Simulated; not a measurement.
# NbB3 (built on the sites of a database entry of TaGa3): phonon inputs changed

Which inputs matter for the phonons of NbB3 (built on the sites of a database entry of TaGa3), and which break the run?

Program: an electronic-structure code. Level of theory: DFT PBE+D3(BJ), scalar-relativistic, plane waves, PAW. Results are calculated unless marked as measured.

The structure was built from a prototype and need not be the compound's stable phase.

**1. Set-up**

The structure is tetragonal, space group I4/mmm (No. 139). The conventional cell has a = 3.121 Å, b = 3.121 Å, c = 7.365 Å, α = 90.00°, β = 90.00°, γ = 90.00°. Nb has 12 B at 2.21 to 2.41 Å nearest. Nearest to B lie 4 Nb at 2.21 Å. B has 8 B at 2.21 to 2.41 Å and 4 Nb at 2.41 Å nearest. Farther neighbours are not listed.

**2. Linear response at the zone centre**

The cell comes from relaxations at this level that are not shown. The zone centre comes first: it holds the modes that light can see, as far as symmetry allows. No field response is asked, since the mesh shows no gap.

Input file input.yaml:

```yaml
crystal:
  lattice:
    - [-1.5605918717, 1.5605918717, 3.6826816775]
    - [1.5605918717, -1.5605918717, 3.6826816775]
    - [1.5605918717, 1.5605918717, -3.6826816775]
  atoms:
    - { symbol: Nb, position: [0.0, 0.0, 0.0] }
    - { symbol: B, position: [0.5, 0.5, 0.0] }
    - { symbol: B, position: [0.75, 0.25, 0.5] }
    - { symbol: B, position: [0.25, 0.75, 0.5] }
kpoints:
  mp_grid: { grid: [20, 20, 20] }
hamiltonian:
  xc: pbe
  dispersion: d3bj
scf:
  occupations: { method: methfessel_paxton, width: 0.2 }
output:
  eigenvalues: true
phonons:
  method: dfpt
```

Command:

```sh
dft run input.yaml --threads 8 --pin off --max-ram 14336MiB --backend cpu --events-out ev --progress --plain --runs-dir out
```

Numbers of over 12 decimals in the logs are rounded to 6 here.

Output:

```text
zone centre: on kpoints.mp_grid the ground state, and the responses unless they are solved on pairs of k-points, stand on 1166 of the mesh's 8000 k-points, reduced under 4 symmetry operations, with k and −k counted as one. Each operation leaves every solved displacement unchanged or reverses it
Engine: dft, x86_64-unknown-linux-gnu
Pseudopotentials: kind: paw
Pseudopotential: Nb, paw, valence charge 13, recommended cutoff 420 eV (normal), Nb.paw
Pseudopotential: B, paw, valence charge 3, recommended cutoff 420 eV (normal), B.paw
Functional definition: PBE
  parameter kappa = 0.804
  parameter beta = 0.066725
  exchange = pbe_x(kappa = kappa, mu = beta*pi^2/3)
  correlation = pbe_c(beta = beta)
Crystal: 4 atoms, lattice volume = 35.876 Å³
Basis set: ecut = 420 eV, 713 PW (Γ), exchange–correlation on 60×60×60 points (8 copies of the dense FFT grid, shifted against one another)
Bands: 15, of which v1, the nominal top of the filled ones, is band 11 counted from 1 (10 counted from 0)
Symmetry: 16 space group operations
k-points: 1166 of 8000 (irreducible under 4 space group operations, time reversal used)
Non-local potential: Nb, projectors of the file, l = 0: 3, l = 1: 2, l = 2: 2, l = 3: 1
Non-local potential: B, projectors of the file, l = 0: 2, l = 1: 2, l = 2: 1
PAW form: soft (Blöchl's): semilocal exchange-correlation on the pseudo side does not see the compensation charge
PAW one-centre angular grid: Nb, 590 points (default); XC on 64 Gauss nodes
PAW one-centre angular grid: B, 110 points (default); XC on 64 Gauss nodes
Initial density: superposition of atomic densities (neutral atoms: chi_scale 0, normalization atom), corrected by the library's trained network
Initial wavefunctions: pseudopotential atomic-orbital guess
Functional: x = pbe(κ = 0.804, μ = 0.219515), c = pbe(β = 0.066725)
SCF iter   1: F=—  HF=-5020.176140 eV  |F-HF|=—  |Δ(HF+E_count)|=         —  Δρ=6.08e-3  dr2=1.14e-2  ethr=1.77e-3  ⟨swp⟩=5.5  Hψ=85819  notcnv=0
preconditioner: auto → Kerker (q_TF=auto, 2.515 Å⁻¹)  [metal: Δε(μ)=0.014 eV  Ē_g=8.239 eV  σ=0.200 eV  W_gap=0.06  n_scr=10 (ndim 8)  ℏωp=23.2 eV  f_vac=0.000  D(μ)=0.59/eV (n_scr^D=2)]
SCF iter   2: F=—  HF=-5020.174290 eV  |F-HF|=—  |Δ(HF+E_count)|=   1.85e-3  S|Δr|=    0.00e0  Δρ=3.40e-3  dr2=3.44e-3  ethr=5.19e-5  ⟨swp⟩=1.2  Hψ=27861  notcnv=0
SCF iter   3: F=—  HF=-5020.173500 eV  |F-HF|=—  |Δ(HF+E_count)|=   7.90e-4  S|Δr|=    0.00e0  Δρ=5.63e-4  dr2=1.06e-4  ethr=1.56e-5  ⟨swp⟩=2.5  Hψ=29447  notcnv=0
SCF iter   4: F=—  HF=-5020.173466 eV  |F-HF|=—  |Δ(HF+E_count)|=   3.38e-5  S|Δr|=    0.00e0  Δρ=1.11e-4  dr2=4.51e-6  ethr=4.84e-7  ⟨swp⟩=2.8  Hψ=29534  notcnv=0
SCF iter   5: F=—  HF=-5020.173466 eV  |F-HF|=—  |Δ(HF+E_count)|=   2.63e-7  S|Δr|=    0.00e0  Δρ=2.77e-5  dr2=1.84e-7  ethr=2.05e-8  ⟨swp⟩=2.6  Hψ=25789  notcnv=0
SCF iter   6: F=—  HF=-5020.173466 eV  |F-HF|=—  |Δ(HF+E_count)|=   5.76e-8  S|Δr|=    0.00e0  Δρ=4.26e-6  dr2=5.66e-9  ethr=8.35e-10  ⟨swp⟩=2.6  Hψ=27434  notcnv=0
SCF iter   7: F=—  HF=-5020.173466 eV  |F-HF|=—  |Δ(HF+E_count)|=  4.86e-10  S|Δr|=    0.00e0  Δρ=5.79e-7  dr2=5.67e-11  ethr=2.57e-11  ⟨swp⟩=2.6  Hψ=25929  notcnv=0
SCF iter   8: F=-5020.173466 eV  HF=-5020.173466 eV  |F-HF|=9.09e-13  |Δ(HF+E_count)|=  3.18e-11  S|Δr|=    0.00e0  Δρ=8.22e-8  dr2=1.36e-12  ethr=1.00e-12  ⟨swp⟩=5.0  Hψ=69364  notcnv=0
the search or the solves at the SCF's close seem to have found levels that the self-consistency loop had missed (the run counts 2). By its estimate they hold under 1e-12 electrons; where the run keeps them, the occupations were computed again with them
SCF 1 converged in 8 iterations: F = -5020.173466 eV  dr2 = 1.36e-12
  greatest PAW one-centre occupation: 0.998 electrons in one spin orbital (limit 2), on the Nb atom at site 0 (counted from 0), in its partial waves of l = 0
DFPT response loops at Γ: preconditioner auto → Kerker (q_TF=auto, 2.515 Å⁻¹) (partly filled bands, converged f_vac=0.000); β = 1.00, the filter's whole step (`scf.mixing.beta` (0.50) is not read by the response loops under this deck's `scf.mixing.preconditioner`; to damp them name `kerker` or `kerker_dos`, under which they read `scf.mixing.beta`, and type it under 1.00, their step now; both keys bind the ground state too); Broyden in place of MSR1
SCF converged after 8 iterations
Stability not checked: this state was not tested for a lower state beside it, because cold or Methfessel-Paxton smearing, or corrected tetrahedra, fill the levels in a way that the test cannot read (fill_not_monotonic; see scf.lower_state_search)
Free energy (F): -5020.173466 eV
Harris-Foulkes:  -5020.173466 eV  (|F-HF|=9.09e-13)
Internal energy: -5020.173861 eV  (E = F + TS)
E sigma→0 (E₀):  -5020.173565 eV
Entropy (-TS):   0.000395 eV (0.099 meV/atom)
Fermi energy:    15.989449 eV
Step filling:    the computed levels leave a gap of 0.0036 eV = 0.0 smearing widths at the electron count; against every level under it full and every level over it empty, smearing changes F+E_penalty+E_count by +0.082 meV and its σ→0 estimate by -0.017 meV
--- Per-component energies (eV) ---
  E_band       = -21.291838
  E_kinetic    = 538.216724
  E_local      = -838.128099  (includes V_loc(G=0)·N_el)
  E_nonlocal   = 154.408701
  E_hartree    = 284.247195
  E_xc         = -272.920514
  E_vxc        = -328.963748  (∫ρ·V_xc dr)
  E_paw        = -3308.796895  (= ΣΔE_a)
  E_vpaw       = -115.319803  (= ΣTr[D̂ρ^β])
  E_aug_tail   = 0.000002  (compensation charges beyond the density's cutoff)
  E_ewald      = -1575.698018
  E_disp       = -1.502955  (pairwise vdW)
  E_smearing   = 0.000395  (= −TS)
  E_closure    = -0.000000  (closes the sum)
  Σ components = -5020.173466   (vs F -5020.173466, Δ=0.00e0)
--- Band table (eV; the first three rows and the last of 1166) ---
  k-point 0: bands = [... 7 lower, 11.5634, 12.1902, 12.1902, 16.8740, 16.8740, 17.0103, 17.3901, 21.1606]
  k-point 1: bands = [... 7 lower, 11.5596, 11.9970, 12.4936, 15.6759, 17.0177, 17.2964, 18.5187, 20.6015]
  k-point 2: bands = [... 7 lower, 11.5251, 11.5593, 13.0103, 14.2837, 17.4262, 18.0442, 19.6902, 19.9654]
  k-point 1165: bands = [... 7 lower, 13.3990, 13.3990, 14.2794, 16.6493, 16.6493, 17.5092, 19.0692, 19.0692]
--- Phonons (Γ-DFPT): 6 representative perturbations + reference, on 1166 of 8000 k-points (Σ response iterations 18) ---
  k mesh reduced under 4 symmetry operations, with k and −k counted as one. Each operation leaves every solved displacement unchanged or reverses it
  ASR residual: 2.014e-5 → 0.000e0 eV/Å²; symmetrization residual: 3.689e-6 eV/Å²
  pairwise dispersion correction: d3bj (s6 = 1.0, s8 = 0.7875, a1 = 0.4289, a2_bohr = 4.4407), with the weights of each atom's references fixed at the reference crystal's, and the forces and stress that the weights' published response gives there kept as a pressure on the atom's counted neighbours (hamiltonian.dispersion)
  ASR residual per site (eV/Å²): 2.01e-5 9.25e-6 1.96e-5 1.96e-5
  Γ frequencies (cm⁻¹): -461.49 -297.65 -297.65 0.00 0.00 0.00 262.18 262.18 477.47 546.24 670.75 670.75
  non-analytic LO–TO correction: not included (Born effective charges unavailable; polar crystals: no LO–TO splitting at Γ)
```

It took 54 s on 8 threads of Intel Xeon Platinum 8488C (Sapphire Rapids), shared host; peak memory 2.4 GiB.

This step gave:

| Property | Result |
| --- | --- |
| volume per atom | 8.969 Å³ |
| gap on the k-mesh | 0 eV |
| sum-rule residual before enforcement | 2.01e-5 eV/Å² |
| point group | 4/mmm |
| highest optical mode at the zone centre (no LO-TO term) | 670.8 cm⁻¹ |
| lowest optical zone-centre mode | -461.5 cm⁻¹ |

Patterns of degenerate modes are one choice out of their space. The modes at Γ (shares of kinetic energy by element, %) (negative means imaginary):

```tsv
mode	frequency (cm⁻¹)	symmetry	Nb %	B %
1	-461.5	A2u	6	94
2	-297.6	Eg	0	100
3	-297.6	Eg	0	100
4	0.0	acoustic	74	26
5	0.0	acoustic	74	26
6	0.0	acoustic	74	26
7	262.2	Eu	11	89
8	262.2	Eu	11	89
9	477.5	A2u	20	80
10	546.2	B1g	0	100
11	670.8	Eu	15	85
12	670.8	Eu	15	85
```

Displacements in mode 1 (-461.5 cm⁻¹), the largest set to 1:
```
Nb1  0.00  0.00 -0.08
B2   0.00  0.00  1.00
B3   0.00  0.00 -0.14
B4   0.00  0.00 -0.14
```

Displacements in mode 11 (670.8 cm⁻¹), the largest set to 1:
```
Nb1  0.00 -0.14  0.00
B2   0.00  1.00  0.00
B3   0.00  0.11  0.00
B4   0.00  0.11  0.00
```

Before it was imposed, the acoustic sum rule was missed by 2.0e-5 eV/Å². Small misses are needed for a sound result but don't prove that mesh and cutoff are converged. The lowest optical mode is imaginary, 461.5i cm⁻¹, so the energy falls along it.

**3. Response at finite wavevector**

Stability and thermal properties need the whole zone. Linear response on a 2×2×2 q mesh gives force constants as far as a supercell of that size would.

Edit input.yaml of step 2 so:

```diff
@@ -21 +21,10 @@
   method: dfpt
+  qmesh: [2, 2, 2]
+  temperatures: { t_max: 1000, t_step: 50 }
+  qpath:
+    path:
+      - [[0.0, 0.0, 0.0], [0.0, 0.0, 0.5], [0.25, 0.25, 0.25], [0.0, 0.5, 0.0], [0.0, 0.0, 0.0], [0.5, 0.5, -0.5], [0.29489421, 0.70510579, -0.29489421]]
+      - [[-0.29489421, 0.29489421, 0.29489421], [0.0, 0.0, 0.0]]
+      - [[0.0, 0.0, 0.5], [-0.08978842, 0.08978842, 0.5]]
+      - [[0.5, 0.5, -0.08978842], [0.5, 0.5, -0.5]]
+    npoints: 10
```

Output:

```text
Warning: phonons: the dynamical matrix that this run interpolates holds no multipole term above the dipole-dipole one, and a site of this crystal is no centre of inversion, so its interpolated transverse optical and acoustic branches and sound speeds can stay off near Gamma, and the density of states and the thermodynamics with them. What a run solves at a wave vector of phonons.qpoints, Gamma apart, where the deck admits one, is free of this, and under fd what a larger phonons.supercell samples
[...]
Crystal: 4 atoms, lattice volume = 35.876 Å³
Basis set: ecut = 420 eV, 713 PW (Γ), exchange–correlation on 60×60×60 points (8 copies of the dense FFT grid, shifted against one another)
Bands: 15, of which v1, the nominal top of the filled ones, is band 11 counted from 1 (10 counted from 0)
Symmetry: 16 space group operations
k-points: 641 of 8000
[...]
SCF iter   1: F=—  HF=-5020.176156 eV  |F-HF|=—  |Δ(HF+E_count)|=         —  Δρ=6.08e-3  dr2=1.14e-2  ethr=1.77e-3  ⟨swp⟩=5.5  Hψ=47267  notcnv=0
[...]
SCF iter   8: F=-5020.173466 eV  HF=-5020.173466 eV  |F-HF|=1.82e-12  |Δ(HF+E_count)|=  3.27e-11  S|Δr|=    0.00e0  Δρ=8.22e-8  dr2=1.35e-12  ethr=1.00e-12  ⟨swp⟩=5.0  Hψ=38097  notcnv=0
[...]
SCF 1 converged in 8 iterations: F = -5020.173466 eV  dr2 = 1.35e-12
[...]
iter 1 solved again at ethr=3.53e-8 eV; its pass at ethr=3.10e-3 eV (dr2=7.77e-6 eV) is discarded
SCF iter   1: F=—  HF=-5020.173466 eV  |F-HF|=—  |Δ(HF+E_count)|=         —  Δρ=4.26e-7  dr2=8.41e-11  ethr=3.53e-8  ⟨swp⟩=3.0  Hψ=73778  notcnv=0
eigensolver tolerance schedule: the retry pair's looser diagonalisation over-reported the residual by 92354.32 of it (diagonalisation noise at an unbounded share of the residual, at the tolerance the schedule requests for it); recorded, not acted on — ethr = c·dr2/N_el stays at c = 1.0e-1
[...]
SCF iter   2: F=—  HF=-5020.173466 eV  |F-HF|=—  |Δ(HF+E_count)|=   5.79e-7  S|Δr|=    0.00e0  Δρ=2.74e-7  dr2=4.25e-11  ethr=1.00e-12  ⟨swp⟩=3.0  Hψ=23156  notcnv=0
[...]
SCF iter   4: F=-5020.173466 eV  HF=-5020.173466 eV  |F-HF|=9.09e-13  |Δ(HF+E_count)|=  3.64e-12  S|Δr|=    0.00e0  Δρ=4.14e-8  dr2=7.23e-13  ethr=1.00e-12  ⟨swp⟩=2.1  Hψ=19524  notcnv=0
SCF 2 converged in 4 iterations: F = -5020.173466 eV  dr2 = 7.23e-13
phonons: the bands overlap, so this run is a metal and interpolates without the dipole-dipole term. If the crystal is really an insulator or semiconductor, its LO-TO splitting is missing
NSCF: frozen V_eff on 641 k-points
[...]
DFPT response loops at q = (0, 0, 0) (fractional): preconditioner auto → Kerker (q_TF=auto, 2.515 Å⁻¹) (partly filled bands, converged f_vac=0.000); β = 1.00, the filter's whole step (`scf.mixing.beta` (0.50) is not read by the response loops under this deck's `scf.mixing.preconditioner`; to damp them name `kerker` or `kerker_dos`, under which they read `scf.mixing.beta`, and type it under 1.00, their step now; both keys bind the ground state too); Broyden in place of MSR1
[...]
SCF converged after 8 iterations
[...]
Free energy (F): -5020.173466 eV
[...]
Internal energy: -5020.173861 eV  (E = F + TS)
E sigma→0 (E₀):  -5020.173565 eV
Entropy (-TS):   0.000395 eV (0.099 meV/atom)
Fermi energy:    15.989449 eV
[...]
--- Band table (eV; the first three rows and the last of 641) ---
  k-point 0: bands = [... 7 lower, 11.5634, 12.1902, 12.1902, 16.8740, 16.8740, 17.0103, 17.3901, 21.1606]
  k-point 1: bands = [... 7 lower, 11.5596, 11.9970, 12.4936, 15.6759, 17.0177, 17.2964, 18.5187, 20.6015]
  k-point 2: bands = [... 7 lower, 11.5251, 11.5593, 13.0103, 14.2837, 17.4262, 18.0442, 19.6902, 19.9654]
  k-point 640: bands = [... 7 lower, 13.3990, 13.3990, 14.2794, 16.6493, 16.6493, 17.5092, 19.0692, 19.0692]
--- Phonons (Γ-DFPT): 6 representative perturbations + reference (Σ response iterations 18) ---
  ASR residual: 2.098e-5 → 0.000e0 eV/Å²; symmetrization residual: 3.588e-6 eV/Å²
[...]
ASR residual per site (eV/Å²): 2.10e-5 8.88e-6 1.94e-5 1.94e-5
[...]
--- Phonons (arbitrary-q DFPT): 4 irreducible q on the 2×2×2 mesh ---
  q = [0.0000, 0.0000, 0.0000] (star 1, of the zone-centre solve; hermiticity 2.87e-7, symmetrization 9.95e-15): -461.49 -297.65 -297.65 -0.00 0.00 0.00 262.18 262.18 477.47 546.24 670.75 670.75
  q = [0.0000, 0.0000, -0.5000] (star 2, 6 solved perturbations in 9834 linear systems a pass and spin channel, the states on 2112 of 8000 k-point pairs; hermiticity 9.66e-8, symmetrization 4.58e-14): -455.39 -292.85 228.61 237.43 281.28 289.30 414.71 433.07 530.42 541.75 701.61 711.87
  q = [0.0000, -0.5000, 0.0000] (star 4, 9 solved perturbations on 2112 of 8000 k-point pairs; hermiticity 7.11e-8, symmetrization 1.67e-14): -403.92 -103.67 167.03 201.23 312.97 331.88 352.11 369.49 532.19 548.62 582.15 724.28
[...]
sum rule: each row above includes the acoustic sum rule's correction from the zone centre's row sums; it moved no ω² by more than (0.70 cm⁻¹)²
  mesh force constants: q→R imaginary residual 3.47e-18; ASR residual 2.098e-5 → 0.000e0 eV/Å²; symmetrization residual 2.132e-14 eV/Å²
  interpolated dispersion: 94 rows × 12 modes
  density of states and harmonic sums: on the 22×22×28 q-mesh, interpolated from the force constants of a 2×2×2 supercell (no non-analytic term)
  largest difference from the sums on the solved wave vectors: F 7.90e-2 eV, S 1.11e-4 and C_V 3.57e-5 eV/K
  zero-point energy: 0.246684 eV/cell   skipped modes (ω ≤ 0): 7838, of them read as no rigid motion or as one in doubt: 7835 (2.251e0 modes/cell left out, lowest -461.49 cm⁻¹)   left out of the sums: 1.88e-1 of the cell's modes: C_V's classical limit lies that fraction below 3 k_B per atom; for a crystal, a wire or a layer, F and S can be off by more, and a phonons.interpolated_qmesh denser along its periods is the remedy for the sampling
```

The job ended after 4.1 min (8 threads; peak memory 3.2 GiB; 30 min of CPU time).

This step gave:

```yaml
sum_rule_residual_before_enforcement: 2.10e-5 eV/Å²
lowest_frequency_on_the_path: -461.5 cm⁻¹
highest_frequency_on_the_path_or_at_a_solved_wavevector: 724.3 cm⁻¹
lowest_mode_on_the_q_mesh_acoustic_modes_at_gamma_apart: -461.5 cm⁻¹
```

Frequencies (cm⁻¹) solved at each irreducible wavevector; negative means imaginary. Frequencies by wavevector, by row:

```tsv
q in reciprocal lattice units	star	mode 1	mode 2	mode 3	mode 4	mode 10	mode 11	mode 12
0 0 0	1	-461.5	-297.6	-297.6	0	546.2	670.8	670.8
0 0 -0.5	2	-455.4	-292.9	228.6	237.4	541.8	701.6	711.9
0 -0.5 0	4	-403.9	-103.7	167	201.2	548.6	582.1	724.3
-0.5 -0.5 -0.5	1	-370.8	-314.4	-314.4	164.8	562.9	663.1	663.1
```

Symmetry leaves 4 wavevectors to solve. The lowest mode among them, the acoustic zeros apart, lies at Γ and is imaginary, 461.5i cm⁻¹, so the energy falls along it.

(Continued in part 2 of 2.)

[Logs are printed without paths, hosts, clocks, repeated set-up lines and the standing remarks that a program may print on its own settings, such as how far it seeks lower states.]

[Hosts, paths, dates, database ids (printed as entryN), source tags and the programs' standing remarks are cut or masked in the printed files.]
